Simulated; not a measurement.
# One crystal, many levels of theory: Ti2CO2/Ti2CO2 (MXene multilayer)

Aim: the gap of Ti2CO2/Ti2CO2 (MXene multilayer) at several levels of theory on one structure, with the time that each takes.

Program: an electronic-structure code. Level of theory: density functionals, hybrids and G0W0, plane waves, PAW. Results are calculated unless marked as measured.

This is a report of a sequence of runs, with most program output left out.

In doubt: masses and optical values from hybrid runs of this build are listed as unsure (step 6), which bears on the screening that GW takes from such a start.

## Step 1: Starting point

The cell holds 10 atoms: 2 C, 4 Ti and 4 O. Cell: a = 3.012 Å, b = 3.012 Å, c = 45.700 Å, α = 90.0°, β = 90.0°, γ = 120.0°. It derives from C1O2Ti2. Regions: layer 1 (Ti2CO2), 5 atoms (1 C, 2 Ti and 2 O); layer 2 (Ti2CO2), 5 atoms (1 C, 2 Ti and 2 O). Vacuum lies along c.

The structure was relaxed with PBE-D3(BJ). At the settings of the band run the largest force is still 0.12 eV/Å. The runs that relaxed it are not among those shown. The Coulomb interaction is cut off across the vacuum.

The logs state that the PAW files were generated under PBE.

## Step 2: PBE on the 9×9×1 mesh

Levels along a band path and on the mesh show where this functional puts the band edges.

This step: DFT, PBE, plane waves, PAW; PAW set soft_1.

input.yaml

```yaml
crystal:
  lattice:
    - [3.0123399061, 0.0, 0.0]
    - [-1.506169953, 2.6087628835, 0.0]
    - [0.0, 0.0, 45.7]
  atoms:
    - { symbol: C, position: [0.0, 0.0, 0.4251044445] }
    - { symbol: Ti, position: [0.3333333333, 0.6666666667, 0.4535659011] }
    - { symbol: Ti, position: [0.6666666667, 0.3333333333, 0.3966586647] }
    - { symbol: O, position: [0.6666666667, 0.3333333333, 0.4733208238] }
    - { symbol: O, position: [0.3333333333, 0.6666666667, 0.3766776185] }
    - { symbol: C, position: [0.0, 0.0, 0.5748955555] }
    - { symbol: Ti, position: [0.3333333333, 0.6666666667, 0.6033413353] }
    - { symbol: Ti, position: [0.6666666667, 0.3333333333, 0.5464340989] }
    - { symbol: O, position: [0.6666666667, 0.3333333333, 0.6233223815] }
    - { symbol: O, position: [0.3333333333, 0.6666666667, 0.5266791762] }
  periodic: [true, true, false]
kpoints:
  mp_grid: { grid: [9, 9, 1] }
  band_path:
    path:
      - [0, 0, 0]
      - [0.5, 0, 0]
      - [0.3333333333333, 0.3333333333333, 0]
      - [0, 0, 0]
    npoints: 10
hamiltonian:
  xc: pbe
  pseudopotentials: { kind: paw, paw: { folder: soft_1 } }
scf:
  occupations: { method: fermi_dirac, width: 0.02 }
  n_extra_bands: 7
output:
  eigenvalues: true
  forces: true
  stress: true
  write_density: true
  write_potential: true
  elf: true
  volumetric_format: npy
```

Command:

```bash
$ dft run input.yaml --threads 3 --pin off --max-ram 92160MiB --backend cuda --events-out ev --progress --plain --runs-dir out --devices 1 --max-vram 13GiB
```

Elapsed: 7.4 s, on 1 × NVIDIA H100 80GB HBM3 (shared by 6 runs) with 3 threads of AMD EPYC 7R13 (Zen 3), shared host; peak memory 1.1 GiB.

This step gave:

| Item | Value |
| --- | --- |
| filled bands | 40 |
| gap | 0.1884 eV |
| valence top at | Γ |
| conduction bottom at | M |
| least direct gap | 0.6412 eV |
| cell height | 45.70 Å |
| thickness between outer atoms | 11.27 Å |
| ionisation potential (top face) | 5.829 eV |
| electron affinity (top face) | 5.641 eV |

Over mesh and path the gap is 0.188 eV, from k = Γ to k = (0.500, 0.000, 0.000). The least direct gap found is 0.641 eV, at k = Γ. The program's warnings for this run: xc potential rough in thin density.

## Step 3: PBE+SOC on the 9×9×1 mesh

This run has two-component orbitals with spin-orbit coupling.

This step: DFT, PBE with spin-orbit coupling, plane waves, PAW; PAW set soft_1.

Edit input.yaml of step 2 so:

```diff
@@ -20,14 +20,13 @@
   band_path:
-    path:
-      - [0, 0, 0]
-      - [0.5, 0, 0]
-      - [0.3333333333333, 0.3333333333333, 0]
-      - [0, 0, 0]
-    npoints: 10
+    path: [[0.0, 0.0, 0.0], [0.5, 0.0, 0.0], [0.3333333333, 0.3333333333, 0.0]]
+    npoints: 1
 hamiltonian:
   xc: pbe
-  pseudopotentials: { kind: paw, paw: { folder: soft_1 } }
+  pseudopotentials: { kind: paw_fr, paw: { folder: soft_1 } }
 scf:
   occupations: { method: fermi_dirac, width: 0.02 }
-  n_extra_bands: 7
+  n_extra_bands: 14
+magnetization:
+  noncollinear: true
+  spin_orbit: true
 output:
```

The job ended after 14 s (1 × NVIDIA H100 80GB HBM3 (shared by 6 runs) with 3 threads; peak memory 1.4 GiB; 16 s of CPU time).

This step gave:

| Quantity | Value |
| --- | --- |
| gap | 0.1798 eV |
| valence top at | Γ |
| conduction bottom at | M |
| least direct gap | 0.6315 eV |
| cell height | 45.70 Å |
| thickness between outer atoms | 11.27 Å |
| ionisation potential (top face) | 5.821 eV |
| electron affinity (top face) | 5.641 eV |

Over mesh and listed points the gap is 0.180 eV, from k = Γ to k = (0.500, 0.000, 0.000). The least direct gap found is 0.632 eV, at k = Γ. PBE+SOC against PBE: 0.180 − 0.188 = −0.008 eV, with the same mesh, set of files (read in its fully relativistic form for the spin-orbit run) and cutoff, and both edges at the same k points. The spin-orbit run sees mesh and listed points alone, so its gap is an upper bound: the coupling can move an edge off these points, and the change over the zone, its sign included where it is small, is not known. The program's warnings for this run: xc potential rough in thin density.

## Step 4: HSE06 on the 9×9×1 mesh

HSE06 mixes in a quarter of exact exchange at short range.

This step: DFT, HSE06, plane waves, PAW; PAW set soft_1.

Edit input.yaml of step 3 so:

```diff
@@ -23,17 +23,8 @@
 hamiltonian:
-  xc: pbe
-  pseudopotentials: { kind: paw_fr, paw: { folder: soft_1 } }
+  xc: hse06
+  pseudopotentials: { kind: paw, paw: { folder: soft_1 } }
 scf:
-  occupations: { method: fermi_dirac, width: 0.02 }
-  n_extra_bands: 14
-magnetization:
-  noncollinear: true
-  spin_orbit: true
+  occupations: { method: fixed }
+  n_extra_bands: 7
 output:
   eigenvalues: true
-  forces: true
-  stress: true
-  write_density: true
-  write_potential: true
-  elf: true
-  volumetric_format: npy
```

It took 51 s on 1 × NVIDIA H100 80GB HBM3 (shared by 6 runs) with 3 threads; peak memory 2.3 GiB; 94 s of CPU time.

Numbers from this step:

```
gap                             : 0.9022 eV
valence top at                  : Γ
conduction bottom at            : M
least direct gap                : 1.468 eV
ionisation potential (top face) : 6.383 eV
electron affinity (top face)    : 5.481 eV
exact-exchange fraction         : 0.25
```

Over mesh and listed points the gap is 0.902 eV, from k = Γ to k = (0.500, 0.000, 0.000). The least direct gap found is 1.468 eV, at k = Γ. On the 9×9×1 mesh alone the same run gives 0.925 eV, so that mesh misses an edge of HSE06: 0.925 − 0.902 = +0.023 eV. HSE06 against PBE: 0.902 − 0.188 = +0.714 eV. The runs also differ in occupations, so how much of this comes from the functional alone is not known. The program's warnings for this run: metallic iterate.

## Step 5: G0W0@PBE, 9×9×1 mesh, 477 empty bands, screening to 70 eV, PAW set soft_1 files

G0W0 replaces the xc potential by a self-energy built once from the orbitals of the start. Levels are corrected in the window of bands that the input names, at points of the mesh.

This step: G0W0 on PBE, plane waves, PAW; PAW set soft_1.

Edit input.yaml of step 4 so:

```diff
@@ -19,7 +19,4 @@
   mp_grid: { grid: [9, 9, 1] }
-  band_path:
-    path: [[0.0, 0.0, 0.0], [0.5, 0.0, 0.0], [0.3333333333, 0.3333333333, 0.0]]
-    npoints: 1
 hamiltonian:
-  xc: hse06
+  xc: pbe
   pseudopotentials: { kind: paw, paw: { folder: soft_1 } }
@@ -27,4 +24,8 @@
   occupations: { method: fixed }
-  n_extra_bands: 7
-output:
-  eigenvalues: true
+  convergence: { dr2_threshold: 1.0e-10 }
+gw:
+  n_empty_bands: 477
+  ecut_chi: 70.0
+  qp_bands: [v3, c3]
+  qp_kpoints: band_edges
+  screening: { model: contour_deformation }
```

It took 72 s on 1 × NVIDIA H100 80GB HBM3 (shared by 6 runs) with 3 threads; peak memory 2.6 GiB; 2.2 min of CPU time.

This step gave:

```yaml
bands_summed: 517
plane_waves_in_the_screening_matrix: 459
g0w0_gap_over_the_corrected_points: 0.9990 eV
k_of_the_valence_top: 0, 0, 0
k_of_the_conduction_bottom: 0, 0.4444, 0
starting_gap_on_the_mesh: 0.2074 eV
z_at_the_valence_top: 0.6765
z_at_the_conduction_bottom: 0.6628
least_direct_g0w0_gap_over_the_corrected_points: 1.521 eV
```

Over 10 of 12 irreducible mesh points the G0W0 gap is 0.999 eV, from k = Γ to k = (0.000, 0.444, 0.000). The PBE gap of this run on the mesh is 0.207 eV. The two states that bound the G0W0 gap lie that far apart at the start, so the correction of the gap is 0.999 − 0.207 = +0.792 eV. The program's warnings for this run: metallic iterate. The program marks 12 of the 60 corrected levels as in doubt (energies apart, Σc rises), among them the conduction bottom.

## Step 6: G0W0@HSE06, 9×9×1 mesh, 221 empty bands, screening to 42 eV, PAW set soft_1 files

This step: G0W0 on HSE06, plane waves, PAW; PAW set soft_1.

Edit input.yaml of step 5 so:

```diff
@@ -20,3 +20,3 @@
 hamiltonian:
-  xc: pbe
+  xc: hse06
   pseudopotentials: { kind: paw, paw: { folder: soft_1 } }
@@ -24,6 +24,5 @@
   occupations: { method: fixed }
-  convergence: { dr2_threshold: 1.0e-10 }
 gw:
-  n_empty_bands: 477
-  ecut_chi: 70.0
+  n_empty_bands: 221
+  ecut_chi: 42
   qp_bands: [v3, c3]
```

Run time: 4.2 min. Hardware: 1 × NVIDIA H100 80GB HBM3 (shared by 6 runs) with 3 threads; peak memory 3.1 GiB; 5.8 min of CPU time.

This step gave:

| Quantity | Value |
| --- | --- |
| bands summed | 261 |
| plane waves in the screening matrix | 247 |
| G0W0 gap over the corrected points | 1.085 eV |
| k of the valence top | 0, 0, 0 |
| k of the conduction bottom | 0, 0.4444, 0 |
| starting gap on the mesh | 0.9254 eV |
| Z at the valence top | 0.7606 |
| Z at the conduction bottom | 0.7460 |
| least direct G0W0 gap over the corrected points | 1.781 eV |

Over 8 of 12 irreducible mesh points the G0W0 gap is 1.085 eV, from k = Γ to k = (0.000, 0.444, 0.000). The HSE06 gap of this run on the mesh is 0.925 eV. The two states that bound the G0W0 gap lie that far apart at the start, so the correction of the gap is 1.085 − 0.925 = +0.160 eV. G0W0@HSE06 against G0W0@PBE with 517 bands: 1.085 − 0.999 = +0.086 eV. The runs also differ in empty bands (477 and 221) and screening cutoff (eV) (70.0 and 42), so how much of this comes from the start alone is not known. The program doubts an edge level of G0W0@PBE with 517 bands (9×9×1, soft_1 PAW). The program's warnings for this run: metallic iterate.

## Step 7: The ladder

Each gap is the least one over the points named; times are wall times on shared hosts, not benchmarks. A G0W0 time includes the run's own self-consistent start. Runs with listed points see these and the mesh alone, so an edge that moves elsewhere is missed. Rows marked * are further runs, not shown as steps, whose inputs differ from the G0W0 step on the same start in the columns given; solver thresholds can differ too. Rows marked ? have an edge level that the program doubts.

```csv
level,mesh,"files, cutoff","bands summed, screening",points,gap (eV),valence top,conduction bottom,least direct gap (eV),time
PBE,9×9×1,"soft_1 PAW, 420 eV",-,mesh and path,0.188,Γ,"(0.500, 0.000, 0.000)",0.641,7.4 s
PBE+SOC,9×9×1,"soft_1 PAW, 420 eV",-,mesh and listed points,0.180,Γ,"(0.500, 0.000, 0.000)",0.632,14 s
HSE06,9×9×1,"soft_1 PAW, 420 eV",-,mesh and listed points,0.902,Γ,"(0.500, 0.000, 0.000)",1.468,51 s
G0W0@PBE*?,9×9×1,"soft_1 PAW, 420 eV","231, 38 eV",10 of 12 irreducible mesh points,0.950,Γ,"(0.000, 0.444, 0.000)",1.590,36 s
G0W0@PBE?,9×9×1,"soft_1 PAW, 420 eV","517, 70 eV",10 of 12 irreducible mesh points,0.999,Γ,"(0.000, 0.444, 0.000)",1.521,72 s
G0W0@HSE06,9×9×1,"soft_1 PAW, 420 eV","261, 42 eV",8 of 12 irreducible mesh points,1.085,Γ,"(0.000, 0.444, 0.000)",1.781,4.2 min
```

## Step 8: What came out

```yaml
pbe_over_mesh_and_path: 0.188 eV
pbe_soc_over_mesh_and_listed_points: 0.180 eV
hse06_over_mesh_and_listed_points: 0.902 eV
g0w0_pbe_517_bands_9x9x1_over_10_of_12_irreducible_mesh_points: 0.999 eV
g0w0_hse06_over_8_of_12_irreducible_mesh_points: 1.085 eV
known_limits: finite bands, screening cutoff and k mesh; no spin-orbit coupling in G0W0; screening cutoff under 40 eV in some runs
```

What this shows: The rows run from 0.180 eV (PBE+SOC) to 1.085 eV (G0W0@HSE06). They differ in bands and screening cutoff of G0W0 and the points over which the gap was sought as well as in level, so only pairs that share these are like for like. PBE+SOC against PBE: 0.180 − 0.188 = −0.008 eV, with the same mesh, set of files (read in its fully relativistic form for the spin-orbit run) and cutoff, and both edges at the same k points. The spin-orbit run sees mesh and listed points alone, so its gap is an upper bound: the coupling can move an edge off these points, and the change over the zone, its sign included where it is small, is not known. G0W0@PBE (517 bands, 9×9×1) moves the gap of its own start on the mesh by 0.999 − 0.207 = +0.792 eV, between the same two levels. Over mesh and path, PBE puts the conduction bottom at k = (0.500, 0.000, 0.000), where no G0W0 correction was computed. The G0W0 gap over the whole zone is therefore not known from this run; at its settings it can only be equal to or under the 0.999 eV found, and no correction is carried over from another point. For the start itself the gap is 0.188 eV over mesh and path and 0.207 eV on the mesh of the G0W0 run, in runs that differ in occupations. G0W0@HSE06 moves the gap of its own start on the mesh by 1.085 − 0.925 = +0.160 eV, between the same two levels. Over mesh and listed points, HSE06 puts the conduction bottom at k = (0.500, 0.000, 0.000), where no G0W0 correction was computed. The G0W0 gap over the whole zone is therefore not known from this run; at its settings it can only be equal to or under the 1.085 eV found, and no correction is carried over from another point. For the start itself the gap is 0.902 eV over mesh and listed points and 0.925 eV on the mesh of the G0W0 run. What spin-orbit coupling does to the G0W0 levels was not computed, so no sum with the G0W0 gap is formed. For G0W0@PBE: from 231 bands and 38 eV to 517 bands and 70 eV the gap moves by 0.999 − 0.950 = +0.049 eV; bands and screening cutoff rise together, so their parts are not told apart. Two runs can't test a law of convergence, so the limit is not known. The other G0W0 rows are shown at one basis each (261 bands), so their distance from the limit is not known here. For G0W0@PBE (517 bands, 9×9×1): the program's warnings for this run: metallic iterate. The program marks 12 of the 60 corrected levels as in doubt (energies apart, Σc rises), among them the conduction bottom. For G0W0@HSE06: the program's warnings for this run: metallic iterate. For the further run with 231 bands on the 9×9×1 mesh, the program warns: metallic iterate. The G0W0 runs are scalar-relativistic. No pair of G0W0 runs that differ in the mesh alone is shown (9×9×1 is a supercell whose nearest images lie 27 Å apart), so the error from the mesh is not known here. G0W0 is shown with one set of atomic data (soft_1 PAW), so the error from the files is not known here. A screening cutoff under 40 eV is crude: G0W0@PBE with 231 bands at 38 eV.

[Paths, hosts, dates, memory and timing lines, banners, echoed tables and standing remarks are left out of the program output.]

[Logs are printed without paths, hosts, clocks, repeated set-up lines and the standing remarks that a program may print on its own settings, such as how far it seeks lower states.]

[Runs of the session that timed out or met a known fault of the program may be left out.]

[Cells called generated may have been cut or substituted from an entry of the Crystallography Open Database or the Materials Project.]

[Hosts, paths, dates, database ids (printed as entryN), source tags and the programs' standing remarks are cut or masked in the printed files.]
